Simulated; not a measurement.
```json
{"subject": "Y2CO2 monolayer: the cell at rest", "lattice_ang": [[3.4918, 0.0, 0.0], [-1.7459, 3.024, 0.0], [0.0, 0.0, 33.7052]], "atoms": [["C", 1.0, 1.0, 0.2967], ["Y", 0.3333, 0.6667, 0.3485], ["Y", 0.6667, 0.3333, 0.2448], ["O", 0.6667, 0.3333, 0.3707], ["O", 0.3333, 0.6667, 0.2227]], "method": "DFT PBEsol, scalar-relativistic, plane waves, PAW", "program": "unnamed code", "settings_of_one_run": "cutoff 420 eV, 12×12×1 k-mesh, Methfessel-Paxton occupations, smearing width 0.15 eV", "cost": "4 runs, 33 s in all on 8 threads of Arm Neoverse V2, shared host (the runs of this entry)", "notes": "Values taken over the cell’s volume include its vacuum. The program’s warnings: xc potential rough in thin density. The starting cell was built on a prototype and not taken from a measurement.", "results": {"space_group_after_relaxation_within_0p01_a": "P-3m1", "lattice_constant_a": "3.492 Å", "lattice_constant_b": "3.492 Å", "area_per_atom": "2.11 Å²"}}
```

[Logs are printed without paths, hosts, clocks, repeated set-up lines and the standing remarks that a program may print on its own settings, such as how far it seeks lower states.]

[Hosts, paths, dates, database ids (printed as entryN), source tags and the programs' standing remarks are cut or masked in the printed files.]
